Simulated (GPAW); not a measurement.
## 2H-CrSe2 monolayer in an electric field

Wanted: the out-of-plane polarisability of 2H-CrSe2 monolayer.

Calculated with GPAW 26.7.0; GPAW, PAW setups; layer in a repeated cell with vacuum, relaxation of atoms and in-plane cell, in the first sound run; inputs show where later runs differ.

This is a report of a sequence of runs, with most program output left out.

### Step 1. The starting structure

The cell holds 3 atoms: 2 Se and 1 Cr. Cell: a = 3.210 Å, b = 3.210 Å, c = 17.269 Å, α = 90.0°, β = 90.0°, γ = 120.0°. Vacuum lies along c.

### Step 2. Relaxation

Forces are removed first; all later runs use this geometry.

Contents of run.py:

```python
import json
import numpy as np
from ase import Atoms
from ase.filters import FrechetCellFilter
from ase.optimize import BFGS
from gpaw import GPAW, PW

slab = Atoms(
    ['Se', 'Cr', 'Se'],
    positions=[
        [-0.00000, 1.85329, 7.00000],
        [0.00000, 0.00000, 8.63436],
        [-0.00000, 1.85329, 10.26873]],
    cell=[[3.21, 0.0, 0.0], [-1.605, 2.77994, 0.0], [0.0, 0.0, 17.2687]],
    pbc=[True, True, True])

slab.calc = GPAW(mode=PW(600), xc='PBE', kpts={'size': (12, 12, 1), 'gamma': True},
                 occupations={'name': 'fermi-dirac', 'width': 0.05}, nbands='160%',
                 convergence={'density': 1e-05}, maxiter=200,
                 symmetry={'tolerance': 1e-3}, txt='slab.txt')
result = {}
# The in-plane cell is free; stress needs a cell that repeats along all three vectors
path = []
opt = BFGS(FrechetCellFilter(slab, mask=[1, 1, 0, 0, 0, 1]), maxstep=0.2)
opt.attach(lambda: path.append((slab.get_potential_energy(), slab.positions.tolist(), slab.get_forces().tolist())))
result['relaxed'] = bool(opt.run(fmax=0.02, steps=45))
result['path'] = path
result['cell'] = slab.cell.tolist()
print('in-plane lattice', slab.cell.cellpar().round(4)[[0, 1, 5]])
energy = slab.get_potential_energy()
fermi = slab.calc.get_fermi_level()
v = slab.calc.get_electrostatic_potential().mean((0, 1)) - fermi
n = slab.calc.get_pseudo_density().mean((0, 1))
L = slab.cell[2, 2]
z = np.arange(len(v)) * L / len(v)
low, high = slab.positions[:, 2].min(), slab.positions[:, 2].max()
below, above = np.interp([low - 4.8, high + 4.8], z, v)
slopes = [np.interp(x, z, np.gradient(v, z)) for x in (low - 4.8, high + 4.8)]
eps = np.array([[slab.calc.get_eigenvalues(k, s) for k in range(len(slab.calc.get_ibz_k_points()))]
                for s in range(slab.calc.get_number_of_spins())]) - fermi
top, bottom = eps[eps < 0].max(), eps[eps > 0].min()
dipole = slab.get_dipole_moment()[2]
print(f'energy {energy:.4f} eV, Fermi level {fermi:.4f} eV, dipole {dipole:.5f} e A')
print(f'potential 4.8 A off the faces, from the Fermi level: lower {below:.4f} eV, upper {above:.4f} eV')
print(f'slope of the potential there: lower {slopes[0]:.5f}, upper {slopes[1]:.5f} eV/A')
print(f'nearest levels on the mesh: {top:.4f} and {bottom:.4f} eV')
print('magnetic moment', round(slab.get_magnetic_moment(), 3))
result.update(energy=energy, fermi=fermi, dipole=dipole, below=below, above=above, slopes=slopes, edges=[top, bottom],
              z=z.tolist(), v=v.tolist(), n=n.tolist(), positions=slab.positions.tolist(),
              forces=slab.get_forces(apply_constraint=False).tolist(), moments=slab.get_magnetic_moments().tolist())
json.dump(result, open('result.json', 'w'))
```

Launch:

```console
> OMP_NUM_THREADS=1 OPENBLAS_NUM_THREADS=1 python run.py
```

The job ended after 3.3 min (1 thread of Arm Neoverse V1, shared host; peak memory 0.32 GiB).

This run has no spin polarisation, although Cr can carry a moment.

This step gave:

```
dipole along the normal                    : 4.97e-4 e·Å
levels nearest the Fermi level on the mesh : -0.3716, 0.3703 eV from the Fermi level
```

The electrostatic potential energy of an electron (without an applied field's), less the Fermi level, planar mean by z:

| z (Å) | electrostatic potential energy of an electron (without an applied field's), less the Fermi level, planar mean (eV) |
| --- | --- |
| 0.0 | 4.90 |
| 0.5 | 4.90 |
| 1.0 | 4.90 |
| 1.5 | 4.90 |
| 2.0 | 4.90 |
| 2.5 | 4.90 |
| 3.0 | 4.90 |
| 3.5 | 4.90 |
| 4.0 | 4.90 |
| 4.5 | 4.87 |
| 5.0 | 4.78 |
| 5.5 | 4.35 |
| 6.0 | 2.44 |
| 6.5 | -5.42 |
| 7.0 | -21.6 |
| 7.5 | -10.5 |
| 8.0 | -5.37 |
| 8.5 | -13.3 |
| 9.0 | -9.35 |
| 9.5 | -5.36 |
| 10.0 | -18.2 |
| 10.5 | -14.8 |
| 11.0 | -0.510 |
| 11.5 | 3.66 |
| 12.0 | 4.62 |
| 12.5 | 4.84 |
| 13.0 | 4.89 |
| 13.5 | 4.90 |
| 14.0 | 4.90 |
| 14.5 | 4.90 |
| 15.0 | 4.90 |
| 15.5 | 4.90 |
| 16.0 | 4.90 |
| 16.5 | 4.90 |
| 17.0 | 4.90 |

The pseudo valence density, planar mean by z:

| z (Å) | pseudo valence density, planar mean (e/Å³) |
| --- | --- |
| 0.00 | -1.2e-6 |
| 0.53 | 1.3e-6 |
| 0.88 | 1.3e-6 |
| 1.41 | -9.7e-7 |
| 1.76 | -5.9e-7 |
| 2.29 | 3.7e-6 |
| 2.82 | 1.0e-5 |
| 3.17 | 2.9e-5 |
| 3.70 | 1.4e-4 |
| 4.23 | 6.2e-4 |
| 4.58 | 0.00174 |
| 5.11 | 0.00840 |
| 5.46 | 0.0243 |
| 5.99 | 0.114 |
| 6.52 | 0.366 |
| 6.87 | 0.310 |
| 7.40 | 0.460 |
| 7.93 | 0.400 |
| 8.28 | 0.428 |
| 8.81 | 0.502 |
| 9.16 | 0.393 |
| 9.69 | 0.473 |
| 10.22 | 0.219 |
| 10.57 | 0.402 |
| 11.10 | 0.181 |
| 11.63 | 0.0413 |
| 11.98 | 0.0143 |
| 12.51 | 0.00293 |
| 12.86 | 0.00104 |
| 13.39 | 2.2e-4 |
| 13.92 | 5.1e-5 |
| 14.27 | 1.9e-5 |
| 14.80 | 3.0e-6 |
| 15.33 | 2.2e-6 |
| 15.68 | 1.6e-6 |
| 16.21 | -1.1e-6 |
| 16.56 | -1.2e-6 |
| 17.09 | 1.2e-6 |

The relaxation lowered the energy of the cell by 0.0529 eV (energies extrapolated to zero smearing; the optimiser's log prints free energies). The largest force left on a free atom is 0.019 eV/Å.

### Step 3. Plane waves, PBE

With the geometry fixed, the planar mean of the potential gives the vacuum level on each side.

This step: GPAW, PAW setups; slab in vacuum (GPAW 26.7.0).

The cell differs from the one that the last finished run ended in (c 17.269 → 17.149 Å).

Changes to run.py since step 2:

```diff
@@ -3,4 +3,2 @@
 from ase import Atoms
-from ase.filters import FrechetCellFilter
-from ase.optimize import BFGS
 from gpaw import GPAW, PW
@@ -10,21 +8,14 @@
     positions=[
-        [-0.00000, 1.85329, 7.00000],
-        [0.00000, 0.00000, 8.63436],
-        [-0.00000, 1.85329, 10.26873]],
-    cell=[[3.21, 0.0, 0.0], [-1.605, 2.77994, 0.0], [0.0, 0.0, 17.2687]],
-    pbc=[True, True, True])
+        [-0.00000, 1.85339, 7.00000],
+        [-0.00000, -0.00000, 8.57473],
+        [-0.00000, 1.85339, 10.14948]],
+    cell=[[3.21017, -0.0, 0.0], [-1.60508, 2.78008, 0.0], [0.0, 0.0, 17.1495]],
+    pbc=[True, True, False])
 
-slab.calc = GPAW(mode=PW(600), xc='PBE', kpts={'size': (12, 12, 1), 'gamma': True},
+slab.calc = GPAW(mode=PW(400), xc='PBE', kpts={'size': (12, 12, 1), 'gamma': True},
                  occupations={'name': 'fermi-dirac', 'width': 0.05}, nbands='160%',
                  convergence={'density': 1e-05}, maxiter=200,
+                 poissonsolver={'dipolelayer': 'xy'},
                  symmetry={'tolerance': 1e-3}, txt='slab.txt')
 result = {}
-# The in-plane cell is free; stress needs a cell that repeats along all three vectors
-path = []
-opt = BFGS(FrechetCellFilter(slab, mask=[1, 1, 0, 0, 0, 1]), maxstep=0.2)
-opt.attach(lambda: path.append((slab.get_potential_energy(), slab.positions.tolist(), slab.get_forces().tolist())))
-result['relaxed'] = bool(opt.run(fmax=0.02, steps=45))
-result['path'] = path
-result['cell'] = slab.cell.tolist()
-print('in-plane lattice', slab.cell.cellpar().round(4)[[0, 1, 5]])
 energy = slab.get_potential_energy()
```

Elapsed: 19 s, on 1 thread; peak memory 0.17 GiB.

Numbers from this step:

```yaml
dipole_along_the_normal: 2.28e-5 e·Å
levels_nearest_the_fermi_level_on_the_mesh: -0.3715, 0.3703 eV from the Fermi level
upper_work_function: 4.905 eV
lower_work_function: 4.900 eV
upper_ionisation_energy: 5.277 eV
```

The electrostatic potential energy of an electron (without an applied field's), less the Fermi level, planar mean by z:

| z (Å) | electrostatic potential energy of an electron (without an applied field's), less the Fermi level, planar mean (eV) |
| --- | --- |
| 0 | 4.90 |
| 1 | 4.90 |
| 2 | 4.90 |
| 3 | 4.90 |
| 4 | 4.89 |
| 5 | 4.75 |
| 6 | 1.97 |
| 7 | -22.0 |
| 8 | -5.99 |
| 9 | -8.21 |
| 10 | -19.9 |
| 11 | 0.320 |
| 12 | 4.67 |
| 13 | 4.89 |
| 14 | 4.90 |
| 15 | 4.91 |
| 16 | 4.91 |
| 17 | 4.90 |

The pseudo valence density, planar mean oscillates, so the rows of the table below give means over windows of 1 Å about each position, cut where the curve ends. Its maxima inside the range that stand out by 2 % of the span (Å: e/Å³): 6.6: 0.401, 7.5: 0.476, 8.6: 0.545, 9.6: 0.476, 10.5: 0.401. Its minima: 7.1: 0.249, 7.9: 0.394, 9.2: 0.394, 10.1: 0.249.

Pseudo valence density, planar mean against z; means over each step:

| z (Å) | pseudo valence density, planar mean (e/Å³) |
| --- | --- |
| 3 | 3.2e-5 |
| 4 | 5.5e-4 |
| 5 | 0.0111 |
| 6 | 0.167 |
| 7 | 0.352 |
| 8 | 0.440 |
| 9 | 0.449 |
| 10 | 0.363 |
| 11 | 0.216 |
| 12 | 0.0175 |
| 13 | 8.8e-4 |
| 14 | 4.8e-5 |

The layer is gapped, so the Fermi level lies somewhere inside the gap, set by smearing and numerics, and these work functions are no property of the material; the band edges below the vacuum level are. The potential is flat to 2.3e-4 eV/Å where it is read, so the vacuum is wide enough.

### Step 4. In a field

A uniform field along the normal polarises the slab; the atoms stay fixed, so this is the electronic response alone.

Changes to run.py since step 3:

```diff
@@ -4,2 +4,3 @@
 from gpaw import GPAW, PW
+from gpaw.external import ConstantElectricField
 
@@ -18,2 +19,3 @@
                  poissonsolver={'dipolelayer': 'xy'},
+                 external=ConstantElectricField(-0.2, [0, 0, 1]),
                  symmetry={'tolerance': 1e-3}, txt='slab.txt')
```

It took 71 s on 1 thread; peak memory 0.26 GiB.

This step gave:

| Item | Value |
| --- | --- |
| dipole along the normal | -0.05413 e·Å |
| potential below the slab, the applied field's own ramp left out | 4.357 eV from the Fermi level |
| potential above the slab, the applied field's own ramp left out | 5.454 eV from the Fermi level |

Electrostatic potential energy of an electron (without an applied field's), less the Fermi level, planar mean against z:

z (Å), electrostatic potential energy of an electron (without an applied field's), less the Fermi level, planar mean (eV) and a bar from the least value:
```
        0        4.9 #############################
        1        4.4 #############################
        2        4.4 #############################
        3        4.4 #############################
        4        4.3 #############################
        5        4.2 #############################
        6        1.5 ##########################
        7      -22.3 
        8       -6.1 #################
        9       -8.1 ###############
       10      -19.7 ###
       11        0.8 #########################
       12        5.2 ##############################
       13        5.4 ##############################
       14        5.5 ##############################
       15        5.5 ##############################
       16        5.5 ##############################
       17        5.1 ##############################
```

The dipole is now -0.0541 e Å, against 2.3e-5 in the run without a field.

### Step 5. In a field

Changes to run.py since step 4:

```diff
@@ -19,3 +19,3 @@
                  poissonsolver={'dipolelayer': 'xy'},
-                 external=ConstantElectricField(-0.2, [0, 0, 1]),
+                 external=ConstantElectricField(-0.1, [0, 0, 1]),
                  symmetry={'tolerance': 1e-3}, txt='slab.txt')
```

Elapsed: 71 s, on 1 thread; peak memory 0.26 GiB.

Numbers from this step:

| Item | Value |
| --- | --- |
| dipole along the normal | -0.02706 e·Å |
| potential below the slab, the applied field's own ramp left out | 4.629 eV from the Fermi level |
| potential above the slab, the applied field's own ramp left out | 5.178 eV from the Fermi level |

Table of electrostatic potential energy of an electron (without an applied field's), less the Fermi level, planar mean by z:

z (Å), electrostatic potential energy of an electron (without an applied field's), less the Fermi level, planar mean (eV) and a bar from the least value:
```
      0.0        4.9 ##############################
      0.5        4.6 #############################
      1.0        4.6 #############################
      1.5        4.6 #############################
      2.0        4.6 #############################
      2.5        4.6 #############################
      3.0        4.6 #############################
      3.5        4.6 #############################
      4.0        4.6 #############################
      4.5        4.6 #############################
      5.0        4.5 #############################
      5.5        4.0 #############################
      6.0        1.7 ##########################
      6.5       -7.4 ################
      7.0      -22.1 
      7.5       -8.9 ##############
      8.0       -6.0 ##################
      8.5      -13.8 #########
      9.0       -8.2 ###############
      9.5       -6.0 ##################
     10.0      -19.8 ###
     10.5      -12.3 ###########
     11.0        0.5 #########################
     11.5        4.1 #############################
     12.0        4.9 ##############################
     12.5        5.1 ##############################
     13.0        5.2 ##############################
     13.5        5.2 ##############################
     14.0        5.2 ##############################
     14.5        5.2 ##############################
     15.0        5.2 ##############################
     15.5        5.2 ##############################
     16.0        5.2 ##############################
     16.5        5.2 ##############################
     17.0        5.0 ##############################
```

The dipole is now -0.0271 e Å, against 2.3e-5 in the run without a field.

### Step 6. In a field

Changes to run.py since step 5:

```diff
@@ -19,3 +19,3 @@
                  poissonsolver={'dipolelayer': 'xy'},
-                 external=ConstantElectricField(-0.1, [0, 0, 1]),
+                 external=ConstantElectricField(-0.05, [0, 0, 1]),
                  symmetry={'tolerance': 1e-3}, txt='slab.txt')
```

It took 71 s on 1 thread; peak memory 0.25 GiB.

### Step 7. Field on

Changes to run.py since step 6:

```diff
@@ -19,3 +19,3 @@
                  poissonsolver={'dipolelayer': 'xy'},
-                 external=ConstantElectricField(-0.05, [0, 0, 1]),
+                 external=ConstantElectricField(0.05, [0, 0, 1]),
                  symmetry={'tolerance': 1e-3}, txt='slab.txt')
```

Wall time 71 s (1 thread); peak memory 0.26 GiB.

### Step 8. In a field

Changes to run.py since step 7:

```diff
@@ -19,3 +19,3 @@
                  poissonsolver={'dipolelayer': 'xy'},
-                 external=ConstantElectricField(0.05, [0, 0, 1]),
+                 external=ConstantElectricField(0.1, [0, 0, 1]),
                  symmetry={'tolerance': 1e-3}, txt='slab.txt')
```

Wall time 71 s (1 thread); peak memory 0.26 GiB.

The dipole is now 0.0271 e Å, against 2.3e-5 in the run without a field.

### Step 9. In a field

Changes to run.py since step 8:

```diff
@@ -19,3 +19,3 @@
                  poissonsolver={'dipolelayer': 'xy'},
-                 external=ConstantElectricField(0.1, [0, 0, 1]),
+                 external=ConstantElectricField(0.2, [0, 0, 1]),
                  symmetry={'tolerance': 1e-3}, txt='slab.txt')
```

Run time: 70 s. Hardware: 1 thread; peak memory 0.26 GiB.

The dipole is now 0.0541 e Å, against 2.3e-5 in the run without a field.

### Step 10. Field on

Changes to run.py since step 9:

```diff
@@ -19,3 +19,3 @@
                  poissonsolver={'dipolelayer': 'xy'},
-                 external=ConstantElectricField(0.2, [0, 0, 1]),
+                 external=ConstantElectricField(0.3, [0, 0, 1]),
                  symmetry={'tolerance': 1e-3}, txt='slab.txt')
```

The job ended after 70 s (1 thread; peak memory 0.26 GiB).

The electrostatic potential energy of an electron (without an applied field's), less the Fermi level, planar mean by z:

| z (Å) | electrostatic potential energy of an electron (without an applied field's), less the Fermi level, planar mean (eV) |
| --- | --- |
| 0.0 | 4.91 |
| 0.5 | 5.73 |
| 1.0 | 5.73 |
| 1.5 | 5.73 |
| 2.0 | 5.73 |
| 2.5 | 5.73 |
| 3.0 | 5.73 |
| 3.5 | 5.73 |
| 4.0 | 5.72 |
| 4.5 | 5.69 |
| 5.0 | 5.56 |
| 5.5 | 5.01 |
| 6.0 | 2.68 |
| 6.5 | -6.63 |
| 7.0 | -21.5 |
| 7.5 | -8.52 |
| 8.0 | -5.83 |
| 8.5 | -13.8 |
| 9.0 | -8.33 |
| 9.5 | -6.34 |
| 10.0 | -20.4 |
| 10.5 | -13.0 |
| 11.0 | -0.356 |
| 11.5 | 3.11 |
| 12.0 | 3.87 |
| 12.5 | 4.04 |
| 13.0 | 4.08 |
| 13.5 | 4.08 |
| 14.0 | 4.09 |
| 14.5 | 4.09 |
| 15.0 | 4.09 |
| 15.5 | 4.09 |
| 16.0 | 4.09 |
| 16.5 | 4.09 |
| 17.0 | 4.56 |

The dipole is now 0.0812 e Å, against 2.3e-5 in the run without a field.

### Step 11. The series

The members are put on one axis.

This step: induced dipole against applied field (GPAW 26.7.0).

Dipole along the normal against field:

| field (V/Å) | dipole along the normal (e·Å) |
| --- | --- |
| -0.200 | -0.0541 |
| -0.100 | -0.0271 |
| -0.050 | -0.0135 |
| 0.000 | 2.3e-5 |
| 0.050 | 0.0135 |
| 0.100 | 0.0271 |
| 0.200 | 0.0541 |
| 0.300 | 0.0812 |

### Step 12. Summary of results

```json
{
  "work function, both faces (Fermi level placed in the gap by the smearing)": "4.91 eV",
  "ionisation energy from the upper face (highest filled level on the mesh)": "5.28 eV",
  "electron affinity from the upper face (lowest empty Kohn-Sham level on the mesh)": "4.53 eV",
  "dipole along the normal": "2.3e-5 e Å, near the numerical noise",
  "induced dipole per field": "0.271 e Å per V/Å",
  "out-of-plane polarisability per area, α/(ε0 A)": "5.49 Å"
}
```

What this shows: The field induces 0.271 e Å per V/Å, a polarisable thickness α/(ε0 A) of 5.49 Å beside 3.15 Å between the outermost nuclei. A perfect conductor would give the distance between its two image planes; a dielectric of thickness t gives t(1 - 1/ε). The levels nearest the Fermi level on the mesh lie 0.742 eV apart, so the slab is gapped there: the smearing puts the Fermi level inside the gap, and from either face the ionisation energy is the work function plus 0.37 eV. Both are Kohn-Sham levels on the mesh, and semilocal gaps are too small, so the affinity tends to come out too large and the ionisation energy too small. The induced dipole is linear in the field over this range. The runs had no spin polarisation, so a magnetic state, which thin layers of d-metal atoms can have, wasn't tested. The layer's cell and atoms come from the relaxation; spin-orbit coupling and temperature are left out.

[Logs are printed without paths, hosts, clocks, repeated set-up lines and the standing remarks that a program may print on its own settings, such as how far it seeks lower states.]

[Hosts, paths, dates, database ids (printed as entryN), source tags and the programs' standing remarks are cut or masked in the printed files.]
